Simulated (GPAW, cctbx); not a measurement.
# CsCaH3: deformation density and structure factors from DFT

Aim: compute the bonding part of the density of CsCaH3, find which reflections carry it, and see how it biases an ordinary refinement.

The structure was built from the perovskite structure type, with a starting volume within about 10 % of a database entry's, and then relaxed; it need not be the stable form. All numbers below are calculated.

## 1. Relax the structure

The density hangs on the geometry, so cell and atoms are relaxed first, with the symmetry held. The cutoff is set higher than for the density because stress converges slowly with plane waves.

Settings: GPAW 26.7.0, PBE, 670 eV, 4×4×4 k-points, Fermi–Dirac width 0.1 eV, BFGS to 0.03 eV/Å.

```text
cell
1.0
     4.781655317    0.000000000    0.000000000
     0.000000000    4.781655317    0.000000000
     0.000000000    0.000000000    4.781655317
Cs Ca H
1 1 3
Direct
0.000000000 0.000000000 0.000000000
0.500000000 0.500000000 0.500000000
0.000000000 0.500000000 0.500000000
0.500000000 0.000000000 0.500000000
0.500000000 0.500000000 0.000000000
```

```console
$ OMP_NUM_THREADS=1 mpirun -n 4 gpaw python run.py > gpaw.log
```

```text
BFGS:    0      -14.908507        0.258371
BFGS:    1      -14.911276        0.253033
BFGS:    2      -14.970851        0.015726
cell  4.6369 4.6369 4.6369  90.00 90.00 90.00
volume 99.698 A^3, largest force 0.000 eV/A, largest stress 0.13 GPa
```

After 2 steps the volume has changed by -8.8 % and the energy by -0.062 eV; the largest stress left is 0.13 GPa. It took 13 s on 4 cores of AMD EPYC 7R13 Processor (Zen 3) (shared host), peak memory 0.79 GiB.

Relaxed structure: Pm-3m (no. 221), a = 4.6369 Å, b = 4.6369 Å, c = 4.6369 Å, α = 90.00°, β = 90.00°, γ = 90.00°.

```csv
atom,mult.,x,y,z
Cs1,1,0,0,0
Ca1,1,1/2,1/2,1/2
H1,3,0,1/2,1/2
```

## 2. Density and charge transfer

X-rays see the whole electron density, so the PAW density is rebuilt with its core regions. Subtracting spherical free atoms from the same code cancels the cores and leaves the deformation density Δρ, the part due to bonding.

Settings: PBE, 550 eV, 5×5×5 k-points, Fermi–Dirac width 0.1 eV; primitive cell of 5 atoms.

```console
$ OMP_NUM_THREADS=1 mpirun -n 4 gpaw python run.py > gpaw.log
```

```text
|iter:   1|       0s |  -16.972732 | +0.00 |       |
|iter:   2|       1s |  -16.688656 | -1.56 | -0.89 |
|iter:   3|       1s |  -14.933691 | -0.76 | -0.92 |
...
|iter:   7|       2s |  -14.957840c| -5.05 | -3.12 |
|iter:   8|       2s |  -14.957843c| -6.33 | -3.70 |
|iter:   9|       2s |  -14.957844c| -7.44c| -4.45c|
```

```text
grid (54, 54, 54)  electrons 78.000  moved by bonding 1.016 e
deformation density beyond 0.5 A of the nuclei: max 0.135, min -0.036 e/A^3
atom        x       y       z   Voronoi charge  moment
Cs1    0.0000  0.0000  0.0000      0.259       0.00
Ca2    0.5000  0.5000  0.5000      0.150       0.00
H 3    0.0000  0.5000  0.5000     -0.136       0.00
H 4    0.5000  0.0000  0.5000     -0.136       0.00
H 5    0.5000  0.5000  0.0000     -0.136       0.00
mean inner potential of superposed free atoms 12.892 V
total magnetic moment 0.000 muB
```

Deformation density in a plane through the shortest contact of the Ca atom at the origin, in 0.01 e/Å³ (clipped at ±99); x from -1.6 to 3.9 Å, y from 2.4 down to -2.4 Å:

```text
 -1   0   3  12   .   .   8   2  -1  -1  -2  -2  -2  -1   1   6
 -1   0   3   9   .   .   7   1  -1  -1  -2  -2  -2  -1   0   5
 -2  -1   0   4   8   7   3   0  -1  -1  -1  -1  -1  -2  -1   1
 -1  -2  -2   0   2   2  -1  -2  -2  -1   0   0  -1  -2  -2  -2
  1  -2  -3  -1   4   3  -2  -3  -1   2   4   4   2   0  -2  -2
  5   1   0   3   .   0   3   0   2   7  14   .   9   3   0   1
  8   3   3   8   .   .   9   2   4  10   .   .  14   5   2   7
  5   1   0   3   .   0   3   0   2   7  14   .   9   3   0   1
  1  -2  -3  -1   4   3  -2  -3  -1   2   4   4   2   0  -2  -2
 -1  -2  -2   0   2   2  -1  -2  -2  -1   0   0  -1  -2  -2  -2
 -2  -1   0   4   8   7   3   0  -1  -1  -1  -1  -1  -2  -1   1
 -1   0   3   9   .   .   7   1  -1  -1  -2  -2  -2  -1   0   5
 -1   0   3  12   .   .   8   2  -1  -1  -2  -2  -2  -1   1   6
```

Atoms in or within 0.15 Å of the plane: Ca (0.0, 0.0), H (2.3, 0.0), H (0.0, 2.3), H (0.0, -2.3) Å. Dots mark points within about 0.45 Å of a nucleus; large values next to them are atomic features.

H gains most (-0.14 e) and Cs loses most (+0.26 e), as electronegativity suggests. Such charges fall far short of formal ones, since overlapping free atoms already put density on their neighbours. Along the shortest contact from the Ca atom at the map's origin, Ca–H at 2.32 Å, Δρ is +0.02 e/Å³ at the midpoint; the highest value on the line, +0.14, lies at the edge of the range, 0.5 Å from H, and is an atomic rather than a bond feature: little sits at the middle, as in a polar contact, whose build-up shifts to the more electronegative atom. At the midpoints of other shortest contacts it is -0.01 (Cs–H, 3.28 Å) and -0.02 (H–H, 3.28 Å) e/Å³. Point values carry grid noise of about 0.01 e/Å³. The run needed 9 iterations, 6.7 s.

## 3. Structure factors

The Fourier components of Δρ, added to those of the free atoms, give the static X-ray structure factors; the Mott–Bethe relation turns them into the Fourier components V of the potential that fast electrons feel.

```text
static structure factors of the conventional cell: F in electrons, V (Mott-Bethe) in volts
   h  k  l      d  |F| table  |F| free   |F| DFT   change   |V| free  |V| DFT  change %
   0  1  0  4.6369    32.201    32.272    31.941   -0.331     1.708    2.035     19.2
   0  1  1  3.2788    62.071    62.216    62.003   -0.212     5.824    5.929      1.8
   1  1  1  2.6771    31.929    31.558    32.274    0.716     2.123    1.887    -11.1
   0  2  0  2.3185    58.306    57.946    58.685    0.739     4.956    4.773     -3.7
   0  2  1  2.0737    27.589    27.749    27.508   -0.240     1.236    1.283      3.8
   1  2  1  1.8930    52.061    52.221    52.113   -0.108     3.588    3.606      0.5
   0  2  2  1.6394    50.193    49.910    50.144    0.234     3.471    3.442     -0.8
   1  2  2  1.5456    25.255    25.356    25.313   -0.044     0.949    0.954      0.5
   0  3  0  1.5456    25.255    25.356    25.192   -0.165     0.949    0.967      1.9
   0  3  1  1.4663    46.384    46.493    46.467   -0.027     2.719    2.722      0.1
   1  3  1  1.3981    25.375    25.105    25.250    0.145     1.159    1.146     -1.1
   2  2  2  1.3386    45.160    44.934    45.025    0.092     2.724    2.716     -0.3
   0  3  2  1.2860    23.688    23.731    23.690   -0.041     0.781    0.784      0.4
   1  3  2  1.2393    42.518    42.586    42.523   -0.063     2.218    2.223      0.2
```

The largest X-ray change is +0.74 e on 020, 1.3 % of |F|. For electrons V goes as (Z − F)/g², so a change of F counts against Z − F, which is small at low angle and wherever the atoms' terms cancel: |V| of 010 moves by +19.2 % (1.71 to 2.04 V) against -1.0 % in |F|. The tabulated Hartree–Fock atoms differ from the free DFT atoms by up to 0.37 e, so the choice of reference atom matters too.

## 4. How cheap can the run be?

Cutoff and k-mesh: one is changed at a time, to find what the result needs.

| run | ΔF 020 (e) | ΔF 111 (e) | ΔF 010 (e) | q(H) (e) | moved (e) | time |
| --- | --- | --- | --- | --- | --- | --- |
| 550 eV 5×5×5 | +0.739 | +0.716 | -0.331 | -0.136 | 1.016 | 6.7 s |
| 250 eV 5×5×5 | +0.715 | +0.706 | -0.324 | -0.135 | 0.981 | 11 s |
| 350 eV 5×5×5 | +0.733 | +0.712 | -0.330 | -0.136 | 1.011 | 13 s |
| 750 eV 5×5×5 | +0.740 | +0.717 | -0.331 | -0.136 | 1.018 | 21 s |
| 550 eV 2×2×2 | +0.749 | +0.729 | -0.324 | -0.140 | 1.023 | 14 s |
| 550 eV 3×3×3 | +0.739 | +0.715 | -0.332 | -0.136 | 1.016 | 13 s |

Within 0.01 e of the base on all three: 350 eV 5×5×5, 550 eV 3×3×3 and 750 eV 5×5×5. The largest error, 0.024 e, comes with 250 eV 5×5×5. The run marked unsound (too few SCF iterations) gave no density. Times are from shared hosts.

## 5. What a spherical-atom refinement makes of it

Routine crystallography fits spherical atoms. To see the bias, intensities are simulated from tabulated atoms plus the DFT change ΔF, so that bonding alone can misfit (6618 reflections of the full sphere, merged to the counts below, to 0.4 Å, 0.5 % proportional noise plus counting noise, assumed isotropic U as listed, Δρ smeared by the mean U) and refined with cctbx over different ranges.

| range | data | R1 | GooF | U Cs1 (true 0.0073) | U Ca1 (true 0.0104) | U H1 (true 0.0279) | largest shift (Å) | Δρ max, min (e/Å³) |
| --- | --- | --- | --- | --- | --- | --- | --- | --- |
| all data | 210 | 0.0021 | 1.49 | 0.0073 | 0.0104 | 0.0108 | 0.0000 | 0.17, -0.09 |
| low resolution, d > 0.84 | 33 | 0.0028 | 3.10 | 0.0072 | 0.0104 | 0.0038 | 0.0000 | 0.10, -0.06 |
| high order, d < 0.75 | 166 | 0.0017 | 0.89 | 0.0073 | 0.0104 | 0.0249 | 0.0000 | 0.08, -0.07 |
| occupancies free, d > 0.7 | 50 | 0.0010 | 0.96 | 0.0073 | 0.0106 | 0.0364 | 0.0000 | 0.04, -0.04 |

With all data GooF is 1.49, so the misfit of spherical atoms stands above the noise; the top residual peak lies 0.43 Å from H and 2.36 Å from Ca. U of H1 is off by -86 % at low resolution and by -11 % from high-order data, where mostly the cores scatter (GooF 0.89). Symmetry fixes every coordinate, so the shifts are zero by construction. With Cs1 held at 1 and the scale free, the other occupancies refine to Ca1 1.004(0.001) and H1 1.440(0.029), on sites that are all full: they absorb part of the misfit, and only ratios to the fixed site mean anything.

## 6. Answer

Bonding moves 1.02 e in the primitive cell of CsCaH3 and changes the structure factors of the conventional cell in the table above by at most 0.74 e (020, 1.3 %), and among reflections above 2 % of the strongest by up to 2.3 % (111). The shortest bond, Ca–H, has Δρ = +0.02 e/Å³ at its midpoint, low for a shared bond; with the charge transfer this is a polar contact. Within 0.01 e of the base on all three: 350 eV 5×5×5, 550 eV 3×3×3 and 750 eV 5×5×5. The largest error, 0.024 e, comes with 250 eV 5×5×5. With all data GooF is 1.49, so the misfit of spherical atoms stands above the noise. Limits: static density, frozen cores, no spin–orbit coupling.

[Outputs are excerpts: Python notices, other lines and further rows are left out; steps that failed or that the build refused (PBEsol, TPSS) are not shown.]

[Logs are printed without paths, hosts, clocks, repeated set-up lines and the standing remarks that a program may print on its own settings, such as how far it seeks lower states.]
